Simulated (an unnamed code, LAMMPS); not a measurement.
# Amorphous ZrO2 at 4.68 g/cm^3 (84 atoms): geometry optimisation, part 2 of 2

Wanted: the relaxed structure of amorphous ZrO2 at 4.68 g/cm^3 (84 atoms) and its electronic structure.

unnamed code; Kohn-Sham DFT, PBE, PAW (set soft_2), plane waves.

The cell: 28 Zr and 56 O. The quench rate of 50 K/ps is many orders above laboratory rates. The network of bonds at the start is that of the classical potential that made the cell. Only the Γ point is sampled in the main run, in a cell whose shortest periodic width is 11 Å.

So far. Step 4 (Relaxation): The relaxation changed the energy by -31.5 meV/atom, and atoms moved by 0.28 Å r.m.s., 0.99 Å at most. Step 7 (K-mesh 2×2×2): Forces differ from those of the single point at the relaxed geometry by 10 meV/Å r.m.s.; the energy by -0.71 meV/atom. It took 3.9 min and 10 cycles; the reference's time can't be set against it, since the two runs asked for unlike analyses.

## (8) Functional HSE06

HSE06 mixes in a quarter of exact exchange at short range, which counters self-interaction, at a higher cost.

This step: Kohn-Sham DFT, HSE06, PAW (set soft_2), plane waves (unnamed code).

Contents of input.yaml:

```yaml
crystal:
  lattice:
    - [10.6975, 0.0, 0.0]
    - [0.0, 10.6975, 0.0]
    - [0.0, 0.0, 10.6975]
  atoms:
    [... the 84 atom lines of step 6 ...]
kpoints:
  mp_grid: { grid: [1, 1, 1] }
hamiltonian:
  xc: hse06
scf:
  occupations: { method: fermi_dirac, width: 0.025 }
output:
  forces: true
  stress: true
  populations: true
  dos:
    method: { smearing: { sigma: 0.08 } }
    de: 0.05
    projected: { site_lists: { O: [O], Zr: [Zr] } }
  eigenvalues: true
```

The run is started by

```console
$ dft run input.yaml --threads 4 --pin off --max-ram 8192MiB --backend cpu --events-out ev --progress --plain --runs-dir out
```

The job ended after 6.4 min (4 threads of Arm Neoverse V1, shared host; peak memory 4.3 GiB; 25 min of CPU time).

The program notes that the exchange threshold is loose for the stress and the SCF threshold is loose for the stress.

Geometry and reference: those of the single point at the relaxed geometry.

Forces differ from those of the single point at the relaxed geometry by 112 meV/Å r.m.s.; the pressure by -4.8 GPa and the gap by +1.5 eV. It took 6.4 min and 20 cycles; the reference's time can't be set against it, since the two runs asked for unlike analyses.

Numbers from this run:

* free energy: -149115.3088 eV
* free energy per atom: -1775.1822 eV/atom
* SCF cycles: 20
* pressure: -10.38 GPa
* r.m.s. force component: 0.1115 eV/Å
* longest force: 0.5309 eV/Å
* Fermi energy: 8.771 eV
* gap (highest filled to lowest empty level): 5.188 eV
* spilling of the projection: 0.005032

Length of the force by element and coordination:

```csv
element,coordination,atoms,mean length of the force (eV/Å),spread,least,most
O,all,56,0.175,0.0928,0.0482,0.531
O,2,8,0.216,0.137,0.0652,0.531
O,3,40,0.181,0.0812,0.061,0.351
O,4,8,0.108,0.0471,0.0482,0.201
Zr,all,28,0.158,0.0912,0.0477,0.450
Zr,5,6,0.197,0.0512,0.107,0.259
Zr,6,16,0.141,0.0699,0.0477,0.340
Zr,7,6,0.162,0.144,0.0533,0.450
```

Löwdin charges by element and coordination (they lack the spilled electrons, 0.040 e an atom on average):

```csv
element,coordination,atoms,mean charge (e),spread,least,most
O,all,56,-0.756,0.0328,-0.829,-0.639
O,2,8,-0.712,0.0398,-0.771,-0.639
O,3,40,-0.760,0.0243,-0.829,-0.717
O,4,8,-0.778,0.0226,-0.798,-0.727
Zr,all,28,1.63,0.024,1.57,1.68
Zr,5,6,1.63,0.0351,1.57,1.68
Zr,6,16,1.63,0.0185,1.59,1.66
Zr,7,6,1.64,0.0228,1.60,1.68
```

Density of states as counts of states in windows of 1 eV (from the Fermi level), total and the larger projections:

```csv
from (eV),to (eV),total,O p,Zr d
-10,-8,0.0,0.0,0.0
-8,-7,12.4,8.8,2.9
-7,-6,66.1,47.3,15.8
-6,-5,73.8,56.8,13.7
-5,-4,77.2,65.3,8.7
-4,-3,84.9,77.6,4.9
-3,-2,21.6,20.4,0.7
-2,2,0.0,0.0,0.0
2,3,9.7,0.8,8.1
3,4,66.0,5.7,55.4
4,5,66.3,8.8,51.5
```

Between -26 and -10 eV lie 112 more states.

The stored curve holds about 448 of the 672 electrons; the rest, give or take the few that broadening carries across the Fermi level, lie in deeper levels below its range.

The levels nearest the highest filled one (over half full), pooled over k-points and spins:

```csv
level less the highest filled one (eV),occupation
-0.276,2
-0.228,2
-0.209,2
-0.183,2
-0.113,2
0,2
5.19,0
5.37,0
5.44,0
5.50,0
5.55,0
5.65,0
```

## (9) Functional r2SCAN (500 eV)

The meta-GGA r2SCAN uses the kinetic energy density as well as the density and its gradient. Besides, the cutoff goes from 420 to 500 eV.

This step: Kohn-Sham DFT, r2SCAN, PAW (set soft_2), plane waves (unnamed code).

Changes to input.yaml since step 8:

```diff
@@ -10,3 +10,3 @@
 hamiltonian:
-  xc: hse06
+  xc: r2scan
 scf:
```

Elapsed: 55 s, on 4 threads; peak memory 3.4 GiB.

Geometry and reference: those of the single point at the relaxed geometry.

Forces differ from those of the single point at the relaxed geometry by 38 meV/Å r.m.s.; the pressure by -3.0 GPa and the gap by +0.46 eV. It took 55 s and 11 cycles; the reference's time can't be set against it, since the two runs asked for unlike analyses.

## (10) Functional PBEsol

PBEsol restores the gradient expansion of exchange for slowly varying densities and usually gives shorter bonds in solids than PBE.

This step: Kohn-Sham DFT, PBEsol, PAW (set soft_2), plane waves (unnamed code).

Changes to input.yaml since step 9:

```diff
@@ -10,3 +10,3 @@
 hamiltonian:
-  xc: r2scan
+  xc: pbesol
 scf:
```

The job ended after 24 s (4 threads; peak memory 1.7 GiB).

Geometry and reference: those of the single point at the relaxed geometry.

Forces differ from those of the single point at the relaxed geometry by 69 meV/Å r.m.s.; the pressure by -4.7 GPa and the gap by -0.061 eV.

## (11) All settings compared

Differences are against the single point at the relaxed geometry (Kohn-Sham DFT, PBE, PAW (set soft_2), plane waves), whose r.m.s. force component is 0.0115 eV/Å. Energies are set beside the reference only for runs with its functional, potentials and electron count. Times are for 4 threads of Arm Neoverse V1, shared host. The reference's time includes grids, which some other runs skip.

```csv
run,"Δ force, r.m.s. (meV/Å)",Δ energy (meV/atom),Δ pressure (GPa),Δ gap (eV),cycles,time,host memory (GiB)
reference,-,-,-,-,10,23 s,1.7
k-mesh 2×2×2,10.2,-0.711,0.007,-0.0027,10,3.9 min,5.9
functional HSE06,112,-,-4.79,1.52,20,6.4 min,4.3
functional r2SCAN (500 eV),38.3,-,-3.01,0.463,11,55 s,3.4
functional PBEsol,69.0,-,-4.71,-0.0612,11,24 s,1.7
```

## (12) Outcome

| Item | Value |
| --- | --- |
| energy change in the relaxation | -31.54 meV/atom |
| r.m.s. displacement | 0.28 Å |
| largest displacement | 0.991 Å |
| free energy per atom | -1774.5091 eV/atom |
| pressure | -5.586 GPa |
| r.m.s. force component | 0.01154 eV/Å |
| gap (highest filled to lowest empty level) | 3.67 eV |
| wall time of the 7 DFT runs | 15 min |

What this shows: Relaxation lowers the energy by 31.5 meV/atom and moves atoms by 0.28 Å r.m.s.; the r.m.s. force component goes from 0.48 to 0.012 eV/Å. By the final cutoffs 7 of 170 bonded pairs parted and 5 joined. First to last step the energy falls by 2.650 eV; the largest move, 0.99 Å, is that of O60. The O-Zr bonds go from 2.173 Å (spread 0.102) to 2.166 Å (spread 0.146), and their number from 170 to 168. Counting bonds as in the table, 71 % of O atoms have 3 and 57 % of Zr atoms have 6 bonded neighbours. The highest filled and lowest empty levels differ by 3.67 eV (at Γ alone); a semilocal functional tends to put such gaps too low. In a disordered cell it changes from sample to sample, and tail or defect levels can set it.

Among the changes of functional, dispersion, potentials or spin set against this reference, functional HSE06 moves the forces most, by 112 meV/Å r.m.s. The gap changes by +1.52 eV with HSE06.

**Limits.** The network of bonds at the start is that of the classical potential that made the cell; in DFT 7 of its 170 bonded pairs passed out of the cutoffs and 5 came within them. The pressure of -5.6 GPa means that a free cell would contract at this level.

[Logs are printed without paths, hosts, clocks, repeated set-up lines and the standing remarks that a program may print on its own settings, such as how far it seeks lower states.]

[Hosts, paths, dates, database ids (printed as entryN), source tags and the programs' standing remarks are cut or masked in the printed files.]
